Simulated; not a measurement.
# Mg(0001) + 1 ML Cl (hollow) / vacuum / Mg(0001): current against voltage

How does Mg(0001) + 1 ML Cl (hollow) / vacuum / Mg(0001) conduct as the bias rises, and where does the voltage fall?

Main program and level: unnamed code; plane-wave DFT, PBE, PAW files; relaxation of a short slab with its outermost layers held, in the first sound run; inputs show where later runs differ.

**1. The structure**

The cell holds 9 atoms: 8 Mg and 1 Cl. Its edges and angles: a = 3.209 Å, b = 3.209 Å, c = 36.962 Å, α = 90.0°, β = 90.0°, γ = 120.0°. It derives from Mg. Vacuum lies along c.

**2. Relaxing the junction's middle**

The distances at the junction aren't known in advance. A short slab of four layers a side finds them cheaply; its lowest layers are held, and so are the top ones, which fixes the distance between the electrodes.

input.yaml

```yaml
crystal:
  lattice:
    - [3.20927, 0.0, 0.0]
    - [-1.604635, 2.7793093476, 0.0]
    - [0.0, 0.0, 36.9615597216]
  atoms:
    - { symbol: Mg, position: [0.3333333333, 0.6666666667, 0.1623308119] }
    - { symbol: Mg, position: [0.0, 0.0, 0.2328139035] }
    - { symbol: Mg, position: [0.3333333333, 0.6666666667, 0.3032969952] }
    - { symbol: Mg, position: [0.0, 0.0, 0.3737800868] }
    - { symbol: Cl, position: [0.3333333333, 0.6666666667, 0.4233063983] }
    - { symbol: Mg, position: [0.0, 0.0, 0.5450545073] }
    - { symbol: Mg, position: [0.3333333333, 0.6666666667, 0.6155375989] }
    - { symbol: Mg, position: [0.0, 0.0, 0.6860206905] }
    - { symbol: Mg, position: [0.3333333333, 0.6666666667, 0.7565037821] }
kpoints:
  mp_grid: { grid: [9, 9, 1] }
hamiltonian:
  xc: pbe
scf:
  occupations: { method: fermi_dirac, width: 0.1 }
relax:
  f_tol: 0.03
  max_steps: 80
  constraints: [{ sites: [0, 1, 8, 7] }]
output:
  write_potential: true
  write_density: true
  volumetric_format: npy
```

The run is started by

```sh
$ dft run input.yaml --threads 8 --pin off --max-ram 14336MiB --backend cpu --events-out ev --progress --plain --runs-dir out
```

Numbers of over 12 decimals in the logs are rounded to 6 here.

The program printed:

```text
Engine: dft, aarch64-unknown-linux-gnu
Pseudopotentials: kind: paw
Pseudopotential: Mg, paw, valence charge 10, recommended cutoff 420 eV (normal), Mg.paw
Pseudopotential: Cl, paw, valence charge 7, recommended cutoff 420 eV (normal), Cl.paw
Functional definition: PBE
  parameter kappa = 0.804
  parameter beta = 0.066725
  exchange = pbe_x(kappa = kappa, mu = beta*pi^2/3)
  correlation = pbe_c(beta = beta)
Crystal: 9 atoms, lattice volume = 329.681 Å³
Basis set: ecut = 420 eV, 6555 PW (Γ), exchange–correlation on 48×48×500 points (8 copies of the dense FFT grid, shifted against one another)
Bands: 53, of which v1, the nominal top of the filled ones, is band 44 counted from 1 (43 counted from 0)
Symmetry: 6 space group operations
Space group: P3m1 (ITA 156), of the structure as read, at distance tolerance 6.9e-5 Å
k-points: 12 of 81 (time reversal used)
Non-local potential: Mg, projectors of the file, l = 0: 3, l = 1: 2, l = 2: 1
Non-local potential: Cl, projectors of the file, l = 0: 2, l = 1: 2, l = 2: 2
PAW form: soft (Blöchl's): semilocal exchange-correlation on the pseudo side does not see the compensation charge
PAW one-centre angular grid: Mg, 110 points (default); XC on 64 Gauss nodes
PAW one-centre angular grid: Cl, 110 points (default); XC on 64 Gauss nodes
Initial density: superposition of atomic densities (neutral atoms: chi_scale 0, normalization atom), corrected by the library's trained network
Initial wavefunctions: pseudopotential atomic-orbital guess
Functional: x = pbe(κ = 0.804, μ = 0.219515), c = pbe(β = 0.066725)
SCF iter   1: F=—  HF=-16471.410169 eV  |F-HF|=—  |Δ(HF+E_count)|=         —  Δρ=8.09e-3  dr2=5.14e1  ethr=1.77e-3  ⟨swp⟩=13.0  Hψ=3128  notcnv=0  defer=4
preconditioner: auto → LDOS  [metal: Δε(μ)=0.130 eV  Ē_g=5.308 eV  σ=0.100 eV  W_gap=0.31  n_scr=24 (ndim 8)  ℏωp=9.4 eV  f_vac=0.328  D(μ)=3.09/eV (n_scr^D=14)  β→1.0]
SCF iter   2: F=—  HF=-16470.974128 eV  |F-HF|=—  |Δ(HF+E_count)|=   4.36e-1  Δρ=3.48e-3  dr2=6.77e0  ethr=1.77e-3  ⟨swp⟩=2.8  Hψ=816  notcnv=0  defer=8
SCF iter   3: F=—  HF=-16470.893645 eV  |F-HF|=—  |Δ(HF+E_count)|=   8.05e-2  Δρ=8.77e-4  dr2=3.82e-2  ethr=1.77e-3  ⟨swp⟩=2.1  Hψ=711  notcnv=0  defer=8
SCF iter   4: F=—  HF=-16470.891036 eV  |F-HF|=—  |Δ(HF+E_count)|=   2.61e-3  Δρ=3.97e-4  dr2=3.81e-3  ethr=4.39e-5  ⟨swp⟩=2.0  Hψ=794  notcnv=0  defer=7
SCF iter   5: F=—  HF=-16470.890719 eV  |F-HF|=—  |Δ(HF+E_count)|=   3.17e-4  Δρ=2.00e-4  dr2=1.09e-3  ethr=4.38e-6  ⟨swp⟩=2.0  Hψ=772  notcnv=0  defer=7
SCF iter   6: F=—  HF=-16470.890633 eV  |F-HF|=—  |Δ(HF+E_count)|=   8.54e-5  Δρ=4.97e-5  dr2=6.69e-5  ethr=1.25e-6  ⟨swp⟩=2.0  Hψ=703  notcnv=0  defer=7
SCF iter   7: F=-16470.890636 eV  HF=-16470.890638 eV  |F-HF|=2.04e-6  |Δ(HF+E_count)|=   4.60e-6  Δρ=1.84e-5  dr2=3.78e-6  ethr=2.59e-8  ⟨swp⟩=11.5  Hψ=5080  notcnv=0
SCF 1 converged in 7 iterations: F = -16470.890636 eV  dr2 = 3.78e-6
  greatest PAW one-centre occupation: 1.000 electrons in one spin orbital (limit 2), on the Mg atom at site 2 (counted from 0), in its partial waves of l = 0
relax step   1: F+E_penalty+E_count = -16470.89063572 eV  Δ(F+E_penalty+E_count) = +0.000e0 eV  max|allowed force component| = 1.337e0 eV/Å  Δτ_max = 0.0000 Å  (7 SCF iters, dr2 threshold 2.25e-5 eV, accepted)
Initial density: handed on by an earlier stage of this run
Initial wavefunctions: those handed on with the density
iter 1 solved again at ethr=6.29e-4 eV; its pass at ethr=3.10e-3 eV (dr2=5.47e-1 eV) is discarded
SCF iter   1: F=—  HF=-16471.139480 eV  |F-HF|=—  |Δ(HF+E_count)|=         —  Δρ=4.73e-3  dr2=4.74e-1  ethr=6.29e-4  ⟨swp⟩=1.0  Hψ=1969  notcnv=0  defer=8
preconditioner: auto → LDOS  [metal: Δε(μ)=0.075 eV  Ē_g=5.419 eV  σ=0.100 eV  W_gap=0.18  n_scr=24 (ndim 8)  ℏωp=9.4 eV  f_vac=0.335  D(μ)=4.05/eV (n_scr^D=16)  β→1.0]
SCF iter   2: F=—  HF=-16471.142682 eV  |F-HF|=—  |Δ(HF+E_count)|=   3.20e-3  Δρ=5.74e-3  dr2=4.54e-1  ethr=5.45e-4  ⟨swp⟩=4.2  Hψ=1030  notcnv=0  defer=8
SCF iter   3: F=—  HF=-16471.061696 eV  |F-HF|=—  |Δ(HF+E_count)|=   8.10e-2  Δρ=5.35e-4  dr2=1.08e-2  ethr=5.21e-4  ⟨swp⟩=2.5  Hψ=973  notcnv=0  defer=7
SCF iter   4: F=—  HF=-16471.061235 eV  |F-HF|=—  |Δ(HF+E_count)|=   4.61e-4  Δρ=2.29e-4  dr2=1.03e-3  ethr=1.24e-5  ⟨swp⟩=2.0  Hψ=709  notcnv=0  defer=7
SCF iter   5: F=-16471.061186 eV  HF=-16471.061208 eV  |F-HF|=2.27e-5  |Δ(HF+E_count)|=   2.67e-5  Δρ=5.57e-5  dr2=4.10e-5  ethr=1.15e-7  ⟨swp⟩=10.8  Hψ=5180  notcnv=0
SCF 2 converged in 5 iterations: F = -16471.061186 eV  dr2 = 4.10e-5
  greatest PAW one-centre occupation: 1.000 electrons in one spin orbital (limit 2), on the Mg atom at site 7 (counted from 0), in its partial waves of l = 0
relax step   2: F+E_penalty+E_count = -16471.06118572 eV  Δ(F+E_penalty+E_count) = -1.705e-1 eV  max|allowed force component| = 1.185e-1 eV/Å  Δτ_max = 0.1938 Å  (5 SCF iters, dr2 threshold 1.00e-4 eV, accepted)
SCF iter   1: F=—  HF=-16471.068385 eV  |F-HF|=—  |Δ(HF+E_count)|=         —  Δρ=1.86e-3  dr2=4.02e-2  ethr=2.48e-3  ⟨swp⟩=5.3  Hψ=1415  notcnv=0  defer=4
preconditioner: auto → LDOS  [metal: Δε(μ)=0.052 eV  Ē_g=5.623 eV  σ=0.100 eV  W_gap=0.13  n_scr=24 (ndim 8)  ℏωp=9.4 eV  f_vac=0.338  D(μ)=4.00/eV (n_scr^D=16)  β→1.0]
SCF iter   2: F=—  HF=-16471.070903 eV  |F-HF|=—  |Δ(HF+E_count)|=   2.52e-3  Δρ=1.53e-3  dr2=3.53e-2  ethr=4.62e-5  ⟨swp⟩=2.0  Hψ=890  notcnv=0  defer=8
SCF iter   3: F=—  HF=-16471.065458 eV  |F-HF|=—  |Δ(HF+E_count)|=   5.45e-3  Δρ=3.13e-4  dr2=7.37e-4  ethr=4.05e-5  ⟨swp⟩=2.0  Hψ=750  notcnv=0  defer=8
SCF iter   4: F=—  HF=-16471.065332 eV  |F-HF|=—  |Δ(HF+E_count)|=   1.25e-4  Δρ=6.50e-5  dr2=7.03e-5  ethr=8.47e-7  ⟨swp⟩=2.0  Hψ=776  notcnv=0  defer=8
SCF iter   5: F=—  HF=-16471.065301 eV  |F-HF|=—  |Δ(HF+E_count)|=   3.12e-5  Δρ=1.98e-5  dr2=6.17e-6  ethr=8.09e-8  ⟨swp⟩=2.0  Hψ=765  notcnv=0  defer=7
SCF iter   6: F=—  HF=-16471.065301 eV  |F-HF|=—  |Δ(HF+E_count)|=   3.10e-7  Δρ=3.76e-6  dr2=1.99e-7  ethr=7.10e-9  ⟨swp⟩=2.0  Hψ=720  notcnv=0  defer=7
SCF iter   7: F=-16471.065301 eV  HF=-16471.065301 eV  |F-HF|=5.86e-9  |Δ(HF+E_count)|=   1.50e-8  Δρ=1.04e-6  dr2=1.24e-8  ethr=1.15e-10  ⟨swp⟩=9.8  Hψ=3749  notcnv=0
SCF 3 converged in 7 iterations: F = -16471.065301 eV  dr2 = 1.24e-8
relax step   3: F+E_penalty+E_count = -16471.06530083 eV  Δ(F+E_penalty+E_count) = -4.115e-3 eV  max|allowed force component| = 2.263e-2 eV/Å  Δτ_max = 0.0984 Å  (7 SCF iters, accepted)
NSCF: frozen V_eff on 12 k-points
the band table was solved once a step of the walk had ended and its energy, with any forces and stress, was formed, with the checks that follow a solve (3172 applications of the Hamiltonian). They found nothing against the state; the energy, forces and stress were not computed again (output.eigenvalues in the input reference)
WARN: The output density's exchange-correlation potential varies sharply where the density is thin. Do not read a vacuum level from v_tot or v_xc, or from such a field of the output density. On a cell that repeats whose density bears no net charge and no dipole along the vacuum's axis use v_es (v_loc + v_h of the components); under efield.dipole_correction with no amplitude use v_es + v_field, which holds any externa [...]
SCF converged after 7 iterations
Free energy (F): -16471.065301 eV
Harris-Foulkes:  -16471.065301 eV  (|F-HF|=5.86e-9)
Internal energy: -16470.933017 eV  (E = F + TS)
E sigma→0 (E₀):  -16470.999159 eV
Entropy (-TS):   -0.132284 eV (-14.698 meV/atom)
Fermi energy:    2.148018 eV
--- Per-component energies (eV) ---
  E_band       = -3189.409140
  E_kinetic    = 761.022658
  E_local      = -61097.802924  (includes V_loc(G=0)·N_el)
  E_nonlocal   = 794.411596
  E_hartree    = 28496.072297
  E_xc         = -333.907748
  E_vxc        = -414.548052  (∫ρ·V_xc dr)
  E_paw        = -3000.239099  (= ΣΔE_a)
  E_vpaw       = -224.626708  (= ΣTr[D̂ρ^β])
  E_aug_tail   = 0.000064  (compensation charges beyond the density's cutoff)
  E_ewald      = 17909.510139
  E_smearing   = -0.132284  (= −TS)
  E_closure    = -0.000000  (closes the sum)
  Σ components = -16471.065301   (vs F -16471.065301, Δ=0.00e0)
--- Forces (eV/Å), atoms counted from 1 ---
  atom   1  Mg     0.00000000    -0.00000000    -0.02177101
  atom   2  Mg     0.00000000     0.00000000     0.04317481
  atom   3  Mg     0.00000000    -0.00000000    -0.02263342
  atom   4  Mg     0.00000000    -0.00000000     0.00743386
  atom   5  Cl     0.00000000     0.00000000     0.00283806
  atom   6  Mg     0.00000000     0.00000000    -0.00006426
  atom   7  Mg     0.00000000    -0.00000000     0.00310865
  atom   8  Mg     0.00000000     0.00000000    -0.05340722
  atom   9  Mg     0.00000000    -0.00000000     0.04130660
  max |Σ_I F_I| component: 1.39e-5 eV/Å
--- Band table (eV; the first three rows and the last of 12) ---
  k-point 0: bands = [... 40 lower, -0.5789, -0.5488, -0.5488, 0.4218, 1.1981, 2.8295, 3.4500, 4.8813, ... 5 higher]
  k-point 1: bands = [... 40 lower, -1.1497, -0.6749, -0.3424, 0.6466, 1.4218, 3.0572, 3.6712, 5.1226, ... 5 higher]
  k-point 2: bands = [... 40 lower, -0.9708, -0.7013, 0.3587, 1.2901, 2.0921, 3.6794, 4.3098, 5.7531, ... 5 higher]
  k-point 11: bands = [... 40 lower, 1.8548, 1.8593, 2.4939, 2.5238, 2.5506, 2.5514, 2.5665, 3.1566, ... 5 higher]
--- Relaxed structure (3 steps of the walk, 3 accepted, 0 SCFs on fresh bases) ---
  F+E_penalty+E_count = -16471.06530083 eV   max|allowed force component| = 2.263e-2 eV/Å
  atoms:
    - { symbol: Mg, position: [0.333333, 0.666667, 0.1623308119] }
    - { symbol: Mg, position: [0.0, -3.0839528462168923e-17, 0.232814] }
    - { symbol: Mg, position: [0.333333, 0.666667, 0.302791] }
    - { symbol: Mg, position: [-1.2936474366128212e-18, -3.0839528462168923e-17, 0.372263] }
    - { symbol: Cl, position: [0.333333, 0.666667, 0.415400] }
    - { symbol: Mg, position: [-5.494398624442995e-19, -3.0839528462168923e-17, 0.544410] }
    - { symbol: Mg, position: [0.333333, 0.666667, 0.616196] }
    - { symbol: Mg, position: [0.0, -3.0839528462168923e-17, 0.6860206905] }
    - { symbol: Mg, position: [0.333333, 0.666667, 0.756504] }
```

Elapsed: 6.2 s, on 8 threads of Arm Neoverse V2, shared host; peak memory 0.99 GiB.

This run has no spin polarisation although its electron count is odd.

The steps of the relaxation:

| step | energy less that of the first step (eV) | largest force component (eV/Å) |
| --- | --- | --- |
| 1 | 0.0000 | 1.3374 |
| 2 | -0.1705 | 0.1185 |
| 3 | -0.1747 | 0.0226 |

The run keeps the 6 symmetry operations that it works with, so distortions that break them were not tested.

The atoms that moved most (Å):

| atom | dx | dy | dz | length |
| --- | --- | --- | --- | --- |
| Cl5 | 0.000 | 0.000 | -0.292 | 0.292 |
| Mg4 | 0.000 | 0.000 | -0.056 | 0.056 |
| Mg7 | 0.000 | 0.000 | 0.024 | 0.024 |
| Mg6 | 0.000 | 0.000 | -0.024 | 0.024 |
| Mg3 | 0.000 | 0.000 | -0.019 | 0.019 |

Final coordinates:

```cif
data_structure
_symmetry_space_group_name_H-M 'P 1'
_symmetry_Int_Tables_number 1
_cell_length_a 3.2093
_cell_length_b 3.2093
_cell_length_c 36.9616
_cell_angle_alpha 90.000
_cell_angle_beta 90.000
_cell_angle_gamma 120.000
_cell_volume 329.68
loop_
_atom_site_label
_atom_site_type_symbol
_atom_site_fract_x
_atom_site_fract_y
_atom_site_fract_z
_atom_site_occupancy
Mg1 Mg 0.33333 0.66667 0.16233 1
Mg2 Mg 0.00000 0.00000 0.23281 1
Mg3 Mg 0.33333 0.66667 0.30279 1
Mg4 Mg 0.00000 0.00000 0.37226 1
Cl5 Cl 0.33333 0.66667 0.41540 1
Mg6 Mg 0.00000 0.00000 0.54441 1
Mg7 Mg 0.33333 0.66667 0.61620 1
Mg8 Mg 0.00000 0.00000 0.68602 1
Mg9 Mg 0.33333 0.66667 0.75650 1
```

This step gave:

```yaml
free_energy: -16471.0653 eV
energy_at_zero_smearing: -16470.9992 eV
fermi_energy: 2.148 eV
```

The largest force component on a free atom ends at 0.023 eV/Å, under the tolerance of 0.03, after 3 steps.

[end of part 1 of 2]

[Logs are printed without paths, hosts, clocks, repeated set-up lines and the standing remarks that a program may print on its own settings, such as how far it seeks lower states.]

[Hosts, paths, dates, database ids (printed as entryN), source tags and the programs' standing remarks are cut or masked in the printed files.]
